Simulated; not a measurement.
## Quasiparticle gap of WS2/WSe2 (heterobilayer)

How far does one-shot GW move the PBE gap of WS2/WSe2 (heterobilayer)?

Main program and level: unnamed code; PBE, then G0W0 on it, plane waves, PAW.

Report form: the programs' logs are mostly left out.

## Step 1: The structure

The cell holds 6 atoms: 2 W, 2 S and 2 Se. Its edges and angles: a = 3.252 Å, b = 3.252 Å, c = 46.300 Å, α = 90.0°, β = 90.0°, γ = 120.0°. Regions: layer 1 (WS2), 3 atoms (1 W and 2 S); layer 2 (WSe2), 3 atoms (1 W and 2 Se). Vacuum lies along c.

Structure file:

```cif
data_structure
_symmetry_space_group_name_H-M 'P 1'
_symmetry_Int_Tables_number 1
_cell_length_a 3.2525
_cell_length_b 3.2525
_cell_length_c 46.3000
_cell_angle_alpha 90.000
_cell_angle_beta 90.000
_cell_angle_gamma 120.000
_cell_volume 424.18
loop_
_atom_site_label
_atom_site_type_symbol
_atom_site_fract_x
_atom_site_fract_y
_atom_site_fract_z
_atom_site_occupancy
W1 W 0.33333 0.66667 0.43099 1
S2 S 0.66667 0.33333 0.46490 1
S3 S 0.66667 0.33333 0.39708 1
W4 W 0.66667 0.33333 0.56685 1
Se5 Se 0.00000 0.00000 0.60292 1
Se6 Se 0.00000 0.00000 0.53078 1
```

The start is a generated structure, not a measured one. At the settings of the band run the largest force is still 0.12 eV/Å. Spin-orbit coupling is left out unless a step names it. The default PAW set here is soft_2. Its files were made with PBE. The Coulomb interaction is cut off across the vacuum.

## Step 2: Relaxing the structure

Gaps follow bond lengths, so the structure is brought to rest first.

This step: DFT, PBE-D3(BJ), plane waves, PAW.

Input file input.yaml:

```yaml
crystal:
  lattice:
    - [3.2525, 0.0, 0.0]
    - [-1.62625, 2.8167476258, 0.0]
    - [0.0, 0.0, 46.3]
  atoms:
    - { symbol: W, position: [0.3333333333, 0.6666666667, 0.4309935205] }
    - { symbol: S, position: [0.6666666667, 0.3333333333, 0.4649028078] }
    - { symbol: S, position: [0.6666666667, 0.3333333333, 0.3970842333] }
    - { symbol: W, position: [0.6666666667, 0.3333333333, 0.5668466523] }
    - { symbol: Se, position: [0.0, 0.0, 0.6029157667] }
    - { symbol: Se, position: [0.0, 0.0, 0.5307775378] }
  periodic: [true, true, false]
kpoints:
  mp_grid: { grid: [9, 9, 1] }
hamiltonian:
  xc: pbe
  dispersion: d3bj
scf:
  occupations: { method: fermi_dirac, width: 0.02 }
relax:
  f_tol: 0.01
  max_steps: 100
  cell: {}
```

Launch:

```sh
dft run input.yaml --threads 3 --pin off --max-ram 92160MiB --backend cuda --events-out ev --progress --plain --runs-dir out --devices 1 --max-vram 13GiB  # rebuilt from the run's record
```

Wall time 17 s (1 × NVIDIA H100 80GB HBM3 (shared by 6 runs) with 3 threads of AMD EPYC 7R13 (Zen 3), shared host); peak memory 1.1 GiB.

Step by step:

```csv
step,energy less that of the first step (eV),largest force component (eV/Å),volume (Å³)
1,0.0000,0.4974,424.18
2,0.0054,0.7707,407.84
3,-0.0462,0.1176,415.61
4,-0.0476,0.0804,415.55
5,-0.0494,0.0097,415.41
6*,-0.0490,0.0095,415.41
```

Relaxation steps marked * repeat the geometry before them on a plane-wave basis chosen anew for their cell, so energy and pressure can jump there. Relaxation step 2 was tried and not accepted.

The run keeps the 6 symmetry operations that it works with, so distortions that break them were not tested.

```csv
cell as run,before,after,change
a (Å),3.252,3.219,-1.0 %
b (Å),3.252,3.219,-1.0 %
```

The atoms that moved most (Å, along periodic axes as changes of fractional coordinates times the final cell, across vacuum about the mean position):

```csv
atom,dx,dy,dz,length
Se6,0.000,0.000,-0.086,0.086
S3,0.000,0.000,0.064,0.064
W1,0.000,0.000,0.048,0.048
W4,0.000,0.000,-0.048,0.048
S2,0.000,0.000,0.030,0.030
Se5,0.000,0.000,-0.008,0.008
```

Final coordinates:

```xyz
6
Lattice="3.2187 0.0000 0.0000 -1.6093 2.7875 0.0000 0.0000 0.0000 46.3000" Properties=species:S:1:pos:R:3
W     0.0000    1.8583   20.0034
S     1.6093    0.9292   21.5551
S     1.6093    0.9292   18.4486
W     1.6093    0.9292   26.1969
Se    0.0000    0.0000   27.9068
Se    0.0000    0.0000   24.4891
```

## Step 3: Bands along the symmetry lines

The cheap functional maps the bands first; the places of the edges decide which points the dearer methods must see.

This step: DFT, PBE, plane waves, PAW.

The cell differs from the one that the last finished run ended in (c 46.300 → 42.100 Å).

Input file input.yaml:

```yaml
crystal:
  lattice:
    - [3.2186971181, 0.0, 0.0]
    - [-1.6093485591, 2.7874734714, 0.0]
    - [0.0, 0.0, 42.1]
  atoms:
    - { symbol: W, position: [0.3333333333, 0.6666666667, 0.424600387] }
    - { symbol: S, position: [0.6666666667, 0.3333333333, 0.4614592014] }
    - { symbol: S, position: [0.6666666667, 0.3333333333, 0.3876700967] }
    - { symbol: W, position: [0.6666666667, 0.3333333333, 0.571715632] }
    - { symbol: Se, position: [0.0, 0.0, 0.6123299033] }
    - { symbol: Se, position: [0.0, 0.0, 0.5311489158] }
  periodic: [true, true, false]
kpoints:
  mp_grid: { grid: [9, 9, 1] }
  band_path:
    path:
      - [0, 0, 0]
      - [0.5, 0, 0]
      - [0.3333333333333, 0.3333333333333, 0]
      - [0, 0, 0]
    npoints: 10
hamiltonian:
  xc: pbe
scf:
  occupations: { method: fermi_dirac, width: 0.02 }
  n_extra_bands: 6
output:
  eigenvalues: true
  forces: true
  stress: true
  write_density: true
  write_potential: true
  elf: true
  volumetric_format: npy
```

Wall time 10 s (1 × NVIDIA H100 80GB HBM3 (shared by 6 runs) with 3 threads); peak memory 1.1 GiB.

Numbers from this step:

```
filled bands                    : 36
gap                             : 1.015 eV
valence top at                  : Γ
conduction bottom at            : K
least direct gap                : 1.047 eV
cell height                     : 42.1 Å
thickness between outer atoms   : 9.458 Å
ionisation potential (top face) : 4.959 eV
electron affinity (top face)    : 3.944 eV
```

The gap is indirect, with the least direct gap 0.03 eV higher.

The electronic bands at the labelled points (eV, zero at the top of the highest nominally filled band):

```csv
point,band 33,band 34,band 35,band 36,band 37,band 38,band 39,band 40
Γ,-1.00,-1.00,-0.81,0.00,2.15,2.15,2.35,2.35
halfway,-1.76,-1.40,-1.35,-1.11,1.59,1.85,2.04,2.51
M,-2.03,-1.52,-1.12,-0.72,2.06,2.53,2.74,2.77
halfway,-2.63,-2.41,-1.07,-0.39,1.74,2.41,2.80,3.05
K,-2.83,-2.63,-0.64,-0.03,1.01,1.94,2.53,2.70
halfway,-1.89,-1.47,-1.40,-0.80,1.32,1.65,2.13,2.32
Γ,-1.00,-1.00,-0.81,0.00,2.15,2.15,2.35,2.35
```

ELF in the ca plane at fractional y = 0.333, with atoms of S and W within 0.2 Å of it. It is the smooth field of the valence electrons, not physical close to the nuclei.

Ten even steps from '0' (0.00) to '9' (0.94), each cell a mean:
```
00002478888852236888861024554245424554320000
00014799954773247647993001232565642321000000
00025899920563247304994000122651552210000000
00014799965773247757983001232466642321000000
00001468888752236888851134554244324555321000
00000012445422322454310367776422246777653100
00000000112112321221000477776533356777764100
00000023455422223555310267776322246777652100
```
Columns run along c (16.0 Å, from fractional 0.31 to 0.69 of the cell), rows up along a (3.2 Å). Atoms in or near the plane, at fractional coordinates: S at (0.46, 0.67), S at (0.39, 0.67), W at (0.57, 0.67).

Electrostatic potential energy in the ca plane at fractional y = 0.333, with atoms of S and W within 0.2 Å of it. With pseudopotentials it is smooth inside the atoms' cores, unlike the true potential.

Ten even steps from '0' (-48 eV) to '9' (0 eV), each cell a mean:
```
99999999999999999985457878864468999988874225
99999999999999999851115888721127999999840000
99999999999999999841213888612216999999830000
99999999999999999951115888731137999999840001
99999999999999999986567777875579999988875335
99999999999999999999888656788899999877888778
99999999999999999999987645789999999866788888
99999999999999999999888766788899999877788778
```
Columns run along c (16.0 Å, from fractional 0.22 to 0.60 of the cell; values clipped at the 3rd and 97th percentile), rows up along a (3.2 Å). Atoms in or near the plane, at fractional coordinates: S at (0.46, 0.67), S at (0.39, 0.67), W at (0.57, 0.67).

## Step 4: The quasiparticle correction

G0W0 replaces the xc potential by the self-energy, built once from these orbitals. Only a window of levels is corrected, while the sums run over the empty bands that the input names.

This step: G0W0 on PBE, plane waves, PAW.

input.yaml, the sections that differ from step 3:

```yaml
kpoints:
  mp_grid: { grid: [9, 9, 1] }
scf:
  occupations: { method: fixed }
  convergence: { dr2_threshold: 1.0e-10 }
gw:
  n_empty_bands: 732
  ecut_chi: 90.0
  qp_bands: [v2, c2]
  qp_kpoints: band_edges
  screening: { model: contour_deformation }
# crystal, hamiltonian: as in step 3
# output: removed
```

Run time: 3 min. Hardware: 1 × NVIDIA H100 80GB HBM3 (shared by 6 runs) with 3 threads; peak memory 3.7 GiB.

This step gave:

```
bands summed                                 : 768
plane waves in the screening matrix          : 791
q-points in the mesh                         : 81
G0W0 gap on the mesh                         : 1.652 eV
k of the valence top                         : 0, 0, 0
k of the conduction bottom                   : 0.3333, 0.3333, 0
starting gap on the mesh                     : 1.015 eV
Z at the valence top                         : 0.7451
Z at the conduction bottom                   : 0.7421
least direct G0W0 gap on the computed points : 1.713 eV
```

The gap on the mesh goes from 1.01 eV to 1.65 eV, a correction of +0.64 eV. Between the two edge states, bare exchange in place of the xc potential would open the gap by 4.70 eV, and correlation takes back 4.06 eV.

Limits: finite bands, cutoff and mesh; coarse mesh for a sheet; no spin-orbit coupling. v1 is the top filled band, c1 the lowest empty one. Levels before and after the correction, in eV, zero at the valence-band top of each column:

```csv
,conduction bottom,valence top
Kohn-Sham,1.01,0.00
G0W0,1.65,0.00
```

```csv
,level,occupation,energy (eV)
Kohn-Sham,Γ v2,2,-0.809
Kohn-Sham,Γ v1,2,0.000
Kohn-Sham,Γ c1-c2,0,2.150
Kohn-Sham,(0.333 0.333 0) v2,2,-0.641
Kohn-Sham,(0.333 0.333 0) v1,2,-0.032
Kohn-Sham,(0.333 0.333 0) c1,0,1.015
Kohn-Sham,(0.333 0.333 0) c2,0,1.936
G0W0,Γ v2,2,-0.893
G0W0,Γ v1,2,0.000
G0W0,Γ c1-c2,0,2.882
G0W0,(0.333 0.333 0) v2,2,-0.625
G0W0,(0.333 0.333 0) v1,2,-0.061
G0W0,(0.333 0.333 0) c1,0,1.652
G0W0,(0.333 0.333 0) c2,0,2.547
```

The parts of the quasiparticle energy at the two band edges (eV; QP = start + Σx + Σc − Vxc):

```csv
run,edge,start,Σx,Σc,Vxc,Z,QP
G0W0,valence top,-5.05,-19.10,0.58,-18.33,0.75,-5.25
G0W0,conduction bottom,-4.03,-15.78,-3.48,-19.70,0.74,-3.60
```

## Step 5: Spin-orbit coupling

Spin-orbit coupling can split or shift the edges; a non-collinear run measures by how much.

This step: DFT, PBE with spin-orbit coupling, plane waves, PAW.

input.yaml, the sections that differ from step 4:

```yaml
kpoints:
  mp_grid: { grid: [9, 9, 1] }
  band_path:
    path: [[0.0, 0.0, 0.0], [0.5, 0.0, 0.0], [0.3333333333, 0.3333333333, 0.0]]
    npoints: 1
scf:
  occupations: { method: fermi_dirac, width: 0.02 }
  n_extra_bands: 12
magnetization:
  noncollinear: true
  spin_orbit: true
output:
  eigenvalues: true
  forces: true
  stress: true
# crystal, hamiltonian: as in step 4
# gw: removed
```

Elapsed: 6.5 s, on 1 × NVIDIA H100 80GB HBM3 (shared by 6 runs) with 3 threads; peak memory 1.2 GiB; 10 s of CPU time.

This step gave:

- gap: 0.8020 eV
- valence top at: K
- conduction bottom at: K
- least direct gap: 0.8020 eV
- cell height: 42.1 Å
- thickness between outer atoms: 9.458 Å
- ionisation potential (top face): 4.766 eV
- electron affinity (top face): 3.964 eV

The gap stands −0.21 eV against PBE, and the valence top moves to (0.333, 0.333, 0.000).

With spin-orbit coupling the PBE gap goes from 1.015 eV to 0.802 eV, a change of −0.213 eV, read at the same corners and edge points and on the mesh. Added to the G0W0 gap, 1.652 eV, it gives 1.439 eV.

## Step 6: Results

```json
{
  "PBE gap": "1.01 eV, indirect (only 32 meV under the direct gap)",
  "G0W0 gap on the mesh": "1.65 eV, from k = Γ to k = (0.333, 0.333, 0.000)",
  "with the spin-orbit change": "1.44 eV",
  "GW settings": "9×9×1 mesh, 732 empty bands, screening to 90 eV",
  "known limits": "not at the basis limit; coarse mesh for a sheet"
}
```

What this shows: The correction moves the gap on the mesh from 1.01 eV to 1.65 eV (+0.64 eV): the valence edge shifts by −0.20 eV and the conduction edge by +0.44 eV on the run's own scale; in a sheet such absolute shifts are far from their band limit. Z is 0.75 and 0.74 at the edges, as usual for well-defined quasiparticles. The GW step took 3 min, about 18 times the 10 s of the PBE step. The run is at finite bands, cutoff and mesh; with a second rung (339 bands and 50 eV gave 1.63 eV, 768 bands and 90 eV 1.65 eV), a line in one over the bands estimates the limit at 1.67 eV on this mesh. The coupling also moves a band edge to another k point, so its change of the gap does not carry over to G0W0 exactly. The mesh in the plane is coarse for a sheet; gap and any exciton binding can still move on denser ones.

[Paths, hosts, dates, memory and timing lines, banners, echoed tables and standing remarks are left out of the program output.]

[Logs are printed without paths, hosts, clocks, repeated set-up lines and the standing remarks that a program may print on its own settings, such as how far it seeks lower states.]

[Runs of the session that timed out or met a known fault of the program may be left out.]

[Cells called generated may have been cut or substituted from an entry of the Crystallography Open Database or the Materials Project.]

[Hosts, paths, dates, database ids (printed as entryN), source tags and the programs' standing remarks are cut or masked in the printed files.]
